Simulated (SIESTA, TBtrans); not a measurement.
# Transport through 1 layer of LiF(001) between ordered CoFe, Fe at both faces (100) leads (relaxed at zero bias, lead layers held), part 2 of 4

A study of how the conductance of 1 layer of LiF(001) between ordered CoFe, Fe at both faces (100) leads (relaxed at zero bias, lead layers held) changes with the level of theory. The current runs along the third cell vector; the first and last atoms are layers of the leads.

SIESTA 5.4.2 and TBtrans 5.4.2; PBE, numerical atomic orbitals (DZP), PseudoDojo norm-conserving files converted to PSML; other levels are named step by step (the session's first sound run).

So far. Step 2 (Relaxing the channel): The path lists 4 of the run's 5 geometries; the energy of the last one is missing from the table. From the first geometry to the last the energy changes by -0.0581 eV.

## 3. The electrode

This step: PBE, numerical atomic orbitals (DZP), PseudoDojo norm-conserving files converted to PSML; periodic bulk run (SIESTA 5.4.2).

System of this step: principal layer of the lead. The cell holds 6 atoms: 3 Co and 3 Fe. Its edges and angles: a = 2.857 Å, b = 2.857 Å, c = 8.571 Å, α = 90.0°, β = 90.0°, γ = 90.0°. The structure's axis is c.

The half-infinite leads enter through self-energies, which come from the Hamiltonian of one bulk principal layer. This run also gives the lead's Fermi level, to which the junction is matched.

ELEC.fdf

```
SystemLabel ELEC
NumberOfAtoms 6
NumberOfSpecies 4
%block ChemicalSpeciesLabel
  1 27 Co
  2 26 Fe
  3 9 F
  4 3 Li
%endblock ChemicalSpeciesLabel
LatticeConstant 1.0 Ang
%block LatticeVectors
  2.857000 0.000000 0.000000
  0.000000 2.857000 0.000000
  0.000000 0.000000 8.571000
%endblock LatticeVectors
AtomicCoordinatesFormat Ang
%block AtomicCoordinatesAndAtomicSpecies
  0.000000 0.000000 0.714250 1
  1.428500 1.428500 2.142750 2
  0.000000 0.000000 3.571250 1
  1.428500 1.428500 4.999750 2
  0.000000 0.000000 6.428250 1
  1.428500 1.428500 7.856750 2
%endblock AtomicCoordinatesAndAtomicSpecies
%block DM.InitSpin
  1 1.80
  2 2.60
  3 1.80
  4 2.60
  5 1.80
  6 2.60
%endblock DM.InitSpin
XC.Functional GGA
XC.Authors PBE
PAO.BasisSize DZP
PAO.EnergyShift 0.01 Ry
PAO.SplitNorm 0.15
Mesh.Cutoff 300 Ry
ElectronicTemperature 300 K
Spin polarized
MaxSCFIterations 200
SCF.MustConverge true
SCF.DM.Tolerance 0.0001
SCF.H.Tolerance 0.001 eV
SCF.Mixer.Method Pulay
SCF.Mixer.Weight 0.05
SCF.Mixer.History 10
WriteMullikenPop 1
PAO.Polarization.NonPerturbative true
%block kgrid.MonkhorstPack
  10 0 0 0.0
  0 10 0 0.0
  0 0 12 0.0
%endblock kgrid.MonkhorstPack
Diag.ParallelOverK true
TS.HS.Save true
TS.DE.Save true
```

Launch:

```sh
> OMP_NUM_THREADS=1 mpirun -n 4 siesta ELEC.fdf > periodic.lead.out
```

Output:

```text
[set-up: chosen lines alone; mixer, timer, moment and ruler lines and repeats of a warning are left out throughout]
                           *  WELCOME TO SIESTA  *
reinit: Reading from file ELEC.fdf
reinit: System Label: ELEC
Semicore shell(s) with  8 electrons included in the valence for Co
Semicore shell(s) with  8 electrons included in the valence for Fe
Semicore shell(s) with  2 electrons included in the valence for Li
%block PAO.Basis                 # Define Basis set
# WARNING: This information might be incomplete!
Co                    5                    # Species label, number of l-shells
 n=3   0   1                         # n, l, Nzeta
   2.290
   1.000
 n=4   0   2                         # n, l, Nzeta
   6.393      4.640
   1.000      1.000
 n=3   1   1                         # n, l, Nzeta
   2.537
   1.000
 n=4   1   1                         # n, l, Nzeta
   6.393
   1.000
 n=3   2   2                         # n, l, Nzeta
   3.921      2.439
   1.000      1.000
Fe                    5                    # Species label, number of l-shells
 n=3   0   1                         # n, l, Nzeta
   2.379
   1.000
 n=4   0   2                         # n, l, Nzeta
   6.575      4.796
   1.000      1.000
 n=3   1   1                         # n, l, Nzeta
   2.635
   1.000
 n=4   1   1                         # n, l, Nzeta
   6.575
   1.000
 n=3   2   2                         # n, l, Nzeta
   4.098      2.575
   1.000      1.000
F                     3                    # Species label, number of l-shells
 n=2   0   2                         # n, l, Nzeta
   3.215      2.050
   1.000      1.000
 n=2   1   2                         # n, l, Nzeta
   3.929      2.489
   1.000      1.000
 n=3   2   1                         # n, l, Nzeta
   3.929
   1.000
Li                    3                    # Species label, number of l-shells
 n=1   0   1                         # n, l, Nzeta
   2.447
   1.000
 n=2   0   2                         # n, l, Nzeta
   8.986      6.783
   1.000      1.000
 n=2   1   1                         # n, l, Nzeta
   8.986
   1.000
%endblock PAO.Basis
siesta: System type = bulk
initatomlists: Number of atoms, orbitals, and projectors:      6   114   108
redata: Spin configuration                          = collinear
redata: Mesh Cutoff                                 =   300.0000 Ry
redata: Max. number of SCF Iter                     =      200
Total number of electrons:    99.000000
siesta: k-grid: Number of k-points = 660
Attempting to read DM from file... Failed...
InitMesh: MESH = 30 x 30 x 90 = 81000
InitMesh: Mesh cutoff (required, used) =   300.000   304.736 Ry
[...]
iscf     Eharris(eV)        E_KS(eV)     FreeEng(eV)     dDmax    Ef(eV) dHmax(eV)
   scf:    1   -22648.617837   -22699.162567   -22699.171494  0.624144 -1.592092 15.077845
   scf:    2   -22710.876692   -22705.548266   -22705.557175  0.075113 -1.923840 10.775844
   scf:    3   -22721.283929   -22714.479311   -22714.488351  0.166903 -2.760389  7.239078
   scf:    4   -22720.404790   -22719.046419   -22719.055887  0.176059 -3.902819  0.433648
   scf:    5   -22719.002016   -22719.048084   -22719.057400  0.015869 -3.839229  0.818170
   scf:    6   -22719.214407   -22719.144905   -22719.153387  0.055373 -3.778981  0.276271
   scf:    7   -22719.153222   -22719.151033   -22719.159501  0.002804 -3.784052  0.080450
   scf:    8   -22719.129988   -22719.144880   -22719.153116  0.007463 -3.772074  0.305983
   scf:    9   -22719.145404   -22719.152385   -22719.160588  0.004854 -3.786022  0.110409
   scf:   10   -22719.153694   -22719.153527   -22719.161760  0.001749 -3.782825  0.006376
   scf:   11   -22719.153727   -22719.153617   -22719.161791  0.001178 -3.779878  0.005280
   scf:   12   -22719.153602   -22719.153612   -22719.161794  0.000246 -3.779827  0.004462
   scf:   13   -22719.153617   -22719.153614   -22719.161793  0.000091 -3.779852  0.004692
   scf:   14   -22719.153615   -22719.153615   -22719.161795  0.000041 -3.780135  0.001105
   scf:   15   -22719.153617   -22719.153616   -22719.161795  0.000021 -3.780087  0.000258
SCF Convergence by DM+H criterion
max |DM_out - DM_in|         :     0.0000207988
max |H_out - H_in|      (eV) :     0.0002581926
SCF cycle converged after 15 iterations
[...]
siesta: E_KS(eV) =           -22719.1536
[...]
Max    0.000000    constrained
[...]
siesta: Final energy (eV):
siesta:  Band Struct. =   -3644.181252
siesta:       Kinetic =   10247.347687
siesta:       Hartree =    5730.876863
siesta:         Edftu =       0.000000
siesta:       Eso     =       0.000000
siesta:    Ext. field =       0.000000
siesta:         Exch. =   -3558.206457
siesta:         Corr. =    -183.475103
siesta:     Bulk bias =       0.000000
siesta:   Exch.-corr. =   -3741.681560
siesta:  Ion-electron =  -22177.982012
siesta:       Ion-ion =  -12777.714595
siesta:       Ekinion =       0.000000
siesta: D3 dispersion =       0.000000
siesta:         Total =  -22719.153616
siesta:         Fermi =      -3.780087
[...]
WARNING: BASIS_ENTHALPY and BASIS_HARRIS_ENTHALPY files are deprecated. They will be removed in future releases.
[...]
Mulliken Atomic Populations:
Atom #   charge [q] valence [e]      Sz [e]  Species
     1    -0.008506   17.008506    1.734920  Co
     2     0.008506   15.991494    2.919109  Fe
     3    -0.008506   17.008506    1.734920  Co
     4     0.008506   15.991494    2.919109  Fe
     5    -0.008506   17.008506    1.734920  Co
     6     0.008506   15.991494    2.919109  Fe
-------------------------------------------
 Total     0.000000               13.962087
[...]
Job completed
Job completed
```

Wall time 72 s (4 MPI ranks of Arm Neoverse V1, shared host); peak memory 0.82 GiB.

This step gave:

| Item | Value |
| --- | --- |
| free energy | -22719.1618 eV |
| Fermi energy | -3.780 eV |
| orbitals | 114 |
| largest coupling past the next principal layer | 0 eV |

Mulliken moment by atom:

```
atom  Mulliken moment (μB)
 Co1                  1.74
 Fe2                  2.92
 Co3                  1.74
 Fe4                  2.92
 Co5                  1.74
 Fe6                  2.92
```

SIESTA lists orbital radii in bohr. The longest on the lead's atoms, 6.58 bohr, is 3.48 Å, so two such orbitals overlap up to 6.96 Å; the nearest atoms of layers two apart are 10.20 Å apart. The projectors of the pseudopotentials let the Hamiltonian reach a little farther than the overlap.

A principal layer may touch only the next one. The stored Hamiltonian has no element past the next layer.

## 4. Self-consistent junction, 0 V, case PBE, DZP, periodic

This step: PBE, numerical atomic orbitals (DZP), PseudoDojo norm-conserving files converted to PSML; periodic run of the junction (SIESTA 5.4.2).

System of this step: 1 layer of LiF(001) between ordered CoFe, Fe at both faces (100) leads as built, then relaxed. The cell holds 19 atoms: 8 Co, 9 Fe, 1 F and 1 Li. Its edges and angles: a = 2.857 Å, b = 2.857 Å, c = 27.356 Å, α = 90.0°, β = 90.0°, γ = 90.0°. Regions: left electrode layer, 6 atoms (3 Co and 3 Fe); scattering region, 7 atoms (2 Co, 3 Fe, 1 F and 1 Li); right electrode layer, 6 atoms (3 Co and 3 Fe). The structure's axis is c.

The junction runs as a periodic cell, and its Hamiltonian is saved for the transmission.

DEV.fdf

```
SystemLabel DEV
NumberOfAtoms 19
NumberOfSpecies 4
%block ChemicalSpeciesLabel
  1 27 Co
  2 26 Fe
  3 9 F
  4 3 Li
%endblock ChemicalSpeciesLabel
LatticeConstant 1.0 Ang
%block LatticeVectors
  2.857000 0.000000 0.000000
  0.000000 2.857000 0.000000
  0.000000 0.000000 27.356000
%endblock LatticeVectors
AtomicCoordinatesFormat Ang
%block AtomicCoordinatesAndAtomicSpecies
  0.000000 0.000000 0.714250 1
  1.428500 1.428500 2.142750 2
  0.000000 0.000000 3.571250 1
  1.428500 1.428500 4.999750 2
  0.000000 0.000000 6.428250 1
  1.428500 1.428500 7.856750 2
  0.000000 0.000000 9.291886 1
  1.428500 1.428500 10.644975 2
  1.428500 1.428500 12.956727 3
  0.000000 0.000000 12.963228 4
  1.428500 1.428500 15.291372 2
  0.000000 -0.000000 16.640330 1
  1.428500 1.428500 18.080375 2
  0.000000 0.000000 19.499250 1
  1.428500 1.428500 20.927750 2
  0.000000 0.000000 22.356250 1
  1.428500 1.428500 23.784750 2
  0.000000 0.000000 25.213250 1
  1.428500 1.428500 26.641750 2
%endblock AtomicCoordinatesAndAtomicSpecies
%block DM.InitSpin
  1 1.80
  2 2.60
  3 1.80
  4 2.60
  5 1.80
  6 2.60
  7 1.80
  8 2.60
  11 2.60
  12 1.80
  13 2.60
  14 1.80
  15 2.60
  16 1.80
  17 2.60
  18 1.80
  19 2.60
%endblock DM.InitSpin
XC.Functional GGA
XC.Authors PBE
PAO.BasisSize DZP
PAO.EnergyShift 0.01 Ry
PAO.SplitNorm 0.15
Mesh.Cutoff 300 Ry
ElectronicTemperature 300 K
Spin polarized
MaxSCFIterations 200
SCF.MustConverge true
SCF.DM.Tolerance 0.0001
SCF.H.Tolerance 0.001 eV
SCF.Mixer.Method Pulay
SCF.Mixer.Weight 0.05
SCF.Mixer.History 10
WriteMullikenPop 1
PAO.Polarization.NonPerturbative true
%block kgrid.MonkhorstPack
  10 0 0 0.0
  0 10 0 0.0
  0 0 2 0.0
%endblock kgrid.MonkhorstPack
%block TS.Elecs
  Left
  Right
%endblock TS.Elecs
%block TS.Elec.Left
  HS ELEC.TSHS
  DM-init bulk
  chemical-potential Left
  semi-inf-direction -A3
  electrode-position 1
  bulk true
  Eta 0.0001 eV
  Out-of-core true
  tbt.Out-of-core false
%endblock TS.Elec.Left
%block TS.Elec.Right
  HS ELEC.TSHS
  DM-init bulk
  chemical-potential Right
  semi-inf-direction +A3
  electrode-position end -1
  bulk true
  Eta 0.0001 eV
  Out-of-core true
  tbt.Out-of-core false
%endblock TS.Elec.Right
%block TS.ChemPots
  Left
  Right
%endblock TS.ChemPots
%block TS.ChemPot.Left
  mu V/2
  contour.eq
    begin
      C-Left
      T-Left
    end
%endblock TS.ChemPot.Left
%block TS.Contour.C-Left
  part circle
  from -120.0 eV + V/2 to -10 kT + V/2
  points 40
  method g-legendre
%endblock TS.Contour.C-Left
%block TS.Contour.T-Left
  part tail
  from prev to inf
  points 10
  method g-fermi
%endblock TS.Contour.T-Left
%block TS.ChemPot.Right
  mu -V/2
  contour.eq
    begin
      C-Right
      T-Right
    end
%endblock TS.ChemPot.Right
%block TS.Contour.C-Right
  part circle
  from -120.0 eV - V/2 to -10 kT - V/2
  points 40
  method g-legendre
%endblock TS.Contour.C-Right
%block TS.Contour.T-Right
  part tail
  from prev to inf
  points 10
  method g-fermi
%endblock TS.Contour.T-Right
TS.Elecs.Neglect.Principal true
TS.Contours.Eq.Pole 2.5 eV
%block TS.Contours.nEq
  neq
%endblock TS.Contours.nEq
%block TS.Contour.nEq.neq
  part line
  from -|V|/2 - 5 kT to |V|/2 + 5 kT
  delta 0.02 eV
  method mid-rule
%endblock TS.Contour.nEq.neq
Diag.ParallelOverK true
SaveElectrostaticPotential true
DM.UseSaveDM true
SolutionMethod diagon
TS.HS.Save true
```

Launch:

```sh
> OMP_NUM_THREADS=1 mpirun -n 4 siesta DEV.fdf > periodic.scf0.out
```

Output:

```text
[set-up: chosen lines alone; mixer, timer, moment and ruler lines and repeats of a warning are left out throughout]
                           *  WELCOME TO SIESTA  *
reinit: Reading from file DEV.fdf
reinit: System Label: DEV
Semicore shell(s) with  8 electrons included in the valence for Co
Semicore shell(s) with  8 electrons included in the valence for Fe
Semicore shell(s) with  2 electrons included in the valence for Li
# WARNING: This information might be incomplete!
siesta: System type = bulk
initatomlists: Number of atoms, orbitals, and projectors:     19   342   327
redata: Spin configuration                          = collinear
redata: Mesh Cutoff                                 =   300.0000 Ry
redata: Max. number of SCF Iter                     =      200
Total number of electrons:   290.000000
siesta: k-grid: Number of k-points = 116
Attempting to read DM from file... Failed...
InitMesh: MESH = 30 x 30 x 288 = 259200
InitMesh: Mesh cutoff (required, used) =   300.000   304.736 Ry
[...]
iscf     Eharris(eV)        E_KS(eV)     FreeEng(eV)     dDmax    Ef(eV) dHmax(eV)
   scf:    1   -64266.088141   -64672.996310   -64673.021230  0.638880 -1.828019103.604639
   scf:    2    -5730.748370   -46001.010658   -46001.047545  1.015370 -2.269093**********
   scf:    3   -64388.994649   -64759.274076   -64759.315358  1.000224 -2.236625 46.676871
   scf:    4   -64754.096283   -64804.689488   -64804.717144  0.289425 -2.333702 42.153692
   scf:    5   -64833.960796   -64826.385472   -64826.415354  0.098001 -2.729749 34.096496
   scf:    6   -64835.463734   -64837.175723   -64837.205590  0.068181 -2.822346 24.034429
   scf:    7   -64866.161428   -64857.100328   -64857.130572  0.125628 -3.540575  4.956531
   scf:    8   -64859.419217   -64859.392785   -64859.425079  0.067017 -3.966548 11.341711
   scf:    9   -64859.629788   -64859.636150   -64859.668495  0.018854 -3.990045 10.596133
   scf:   10   -64860.874002   -64860.336873   -64860.369069  0.010987 -4.012552  7.857772
   scf:   11   -64861.329635   -64861.085143   -64861.116374  0.018395 -4.020819  1.686247
   scf:   12   -64861.152877   -64861.138573   -64861.169399  0.006360 -4.019483  0.520484
   scf:   13   -64861.161293   -64861.151567   -64861.182191  0.002788 -4.019001  0.401050
   scf:   14   -64861.180674   -64861.166100   -64861.196397  0.002415 -4.016205  0.338325
   scf:   15   -64861.378995   -64861.268621   -64861.297405  0.024258 -3.979232  0.248432
   scf:   16   -64861.320579   -64861.293548   -64861.322584  0.013350 -3.960041  0.162901
   scf:   17   -64861.298845   -64861.296182   -64861.325240  0.002000 -3.957385  0.122500
   scf:   18   -64861.301567   -64861.298906   -64861.327996  0.002334 -3.955175  0.192096
   scf:   19   -64861.309208   -64861.303936   -64861.333037  0.005491 -3.949896  0.057161
   scf:   20   -64861.304924   -64861.304435   -64861.333535  0.001080 -3.947954  0.056832
   scf:   21   -64861.304738   -64861.304591   -64861.333680  0.000350 -3.947291  0.037678
   scf:   22   -64861.304813   -64861.304710   -64861.333792  0.000335 -3.946441  0.048052
   scf:   23   -64861.304992   -64861.304865   -64861.333948  0.000446 -3.945448  0.030931
   scf:   24   -64861.305163   -64861.305017   -64861.334102  0.000707 -3.944265  0.021221
   scf:   25   -64861.305089   -64861.305053   -64861.334144  0.000252 -3.944163  0.025219
   scf:   26   -64861.305247   -64861.305149   -64861.334240  0.000772 -3.943532  0.018600
   scf:   27   -64861.305234   -64861.305192   -64861.334282  0.000570 -3.943374  0.005817
   scf:   28   -64861.305209   -64861.305201   -64861.334290  0.000162 -3.943262  0.004758
   scf:   29   -64861.305207   -64861.305204   -64861.334294  0.000085 -3.943158  0.007563
   scf:   30   -64861.305216   -64861.305210   -64861.334299  0.000138 -3.942951  0.004033
   scf:   31   -64861.305215   -64861.305212   -64861.334301  0.000115 -3.942753  0.002312
   scf:   32   -64861.305213   -64861.305213   -64861.334303  0.000044 -3.942706  0.002654
   scf:   33   -64861.305211   -64861.305212   -64861.334304  0.000047 -3.942632  0.002182
   scf:   34   -64861.305207   -64861.305210   -64861.334306  0.000049 -3.942643  0.001270
   scf:   35   -64861.305206   -64861.305208   -64861.334307  0.000042 -3.942632  0.001293
   scf:   36   -64861.305205   -64861.305206   -64861.334307  0.000028 -3.942676  0.000576
SCF Convergence by DM+H criterion
max |DM_out - DM_in|         :     0.0000275745
max |H_out - H_in|      (eV) :     0.0005759582
SCF cycle converged after 36 iterations
[...]
siesta: E_KS(eV) =           -64861.3052
[...]
Max    0.120215    constrained
[...]
siesta: Final energy (eV):
siesta:  Band Struct. =  -10558.883960
siesta:       Kinetic =   29491.760130
siesta:       Hartree =   30023.452720
siesta:         Edftu =       0.000000
siesta:       Eso     =       0.000000
siesta:    Ext. field =       0.000000
siesta:         Exch. =  -10133.847171
siesta:         Corr. =    -525.545321
siesta:     Bulk bias =       0.000000
siesta:   Exch.-corr. =  -10659.392492
siesta:  Ion-electron =  -90915.209329
siesta:       Ion-ion =  -22801.916236
siesta:       Ekinion =       0.000000
siesta: D3 dispersion =       0.000000
siesta:         Total =  -64861.305206
siesta:         Fermi =      -3.942676
siesta: Atomic forces (eV/Ang):
siesta:      1   -0.000000    0.000000    0.017140
siesta:      2    0.000000    0.000000   -0.038350
siesta:      3    0.000000    0.000000    0.030801
siesta:      4   -0.000000   -0.000000   -0.033983
siesta:      5   -0.000000    0.000000    0.071698
siesta:      6   -0.000000   -0.000000   -0.120215
siesta:      7   -0.000000    0.000000   -0.062026
siesta:      8   -0.000000    0.000000   -0.078501
siesta:      9    0.000000    0.000000    0.020629
siesta:     10   -0.000000    0.000000   -0.000454
siesta:     11    0.000000   -0.000000    0.046744
siesta:     12    0.000000   -0.000000    0.092411
siesta:     13    0.000000    0.000000    0.031360
siesta:     14   -0.000000    0.000000   -0.014505
siesta:     15   -0.000000    0.000000    0.046857
siesta:     16   -0.000000    0.000000   -0.060040
siesta:     17    0.000000    0.000000    0.037526
siesta:     18    0.000000   -0.000000   -0.016234
siesta:     19   -0.000000    0.000000    0.004050
siesta: ----------------------------------------
siesta:    Tot   -0.000000    0.000000   -0.025091
[...]
WARNING: BASIS_ENTHALPY and BASIS_HARRIS_ENTHALPY files are deprecated. They will be removed in future releases.
[...]
Mulliken Atomic Populations:
Atom #   charge [q] valence [e]      Sz [e]  Species
     1    -0.007545   17.007545    1.737435  Co
     2     0.007589   15.992411    2.919479  Fe
     3    -0.009395   17.009395    1.733718  Co
     4     0.009891   15.990109    2.925328  Fe
     5    -0.008624   17.008624    1.728330  Co
     6     0.015938   15.984062    2.907009  Fe
     7    -0.179028   17.179028    1.714288  Co
     8     0.303721   15.696279    3.087602  Fe
     9    -0.279470    7.279470    0.038145  F
    10     0.009649    2.990351   -0.046164  Li
    11     0.302668   15.697332    3.088576  Fe
    12    -0.179590   17.179590    1.713405  Co
    13     0.015048   15.984952    2.904545  Fe
    14    -0.009622   17.009622    1.728501  Co
    15     0.010526   15.989474    2.924342  Fe
    16    -0.009277   17.009277    1.734218  Co
    17     0.007704   15.992296    2.919193  Fe
    18    -0.007499   17.007499    1.737373  Co
    19     0.007315   15.992685    2.924327  Fe
-------------------------------------------
 Total     0.000000               40.419647
[...]
Job completed
Job completed
```

Elapsed: 7.4 min, on 4 MPI ranks; peak memory 1.1 GiB.

This step gave:

| Property | Result |
| --- | --- |
| free energy | -64861.3343 eV |
| Fermi energy | -3.943 eV |
| orbitals | 342 |

Mulliken moment by atom:

```
atom  Mulliken moment (μB)
 Co1                  1.74
 Fe2                  2.92
 Co3                  1.73
 Fe4                  2.93
 Co5                  1.73
 Fe6                  2.91
 Co7                  1.72
 Fe8                  3.09
  F9                  0.04
Li10                 -0.05
Fe11                  3.09
Co12                  1.71
Fe13                  2.90
Co14                  1.73
Fe15                  2.92
Co16                  1.73
Fe17                  2.92
Co18                  1.74
Fe19                  2.92
```

This run is periodic; the leads' self-energies come in only at the next step.

[end of part 2 of 4]

[Logs are printed without paths, hosts, clocks, repeated set-up lines and the standing remarks that a program may print on its own settings, such as how far it seeks lower states.]

[Hosts, paths, dates, database ids (printed as entryN), source tags and the programs' standing remarks are cut or masked in the printed files.]

[The hand estimate by Mott's formula is printed only where it lies within 25 % of the full integral.]
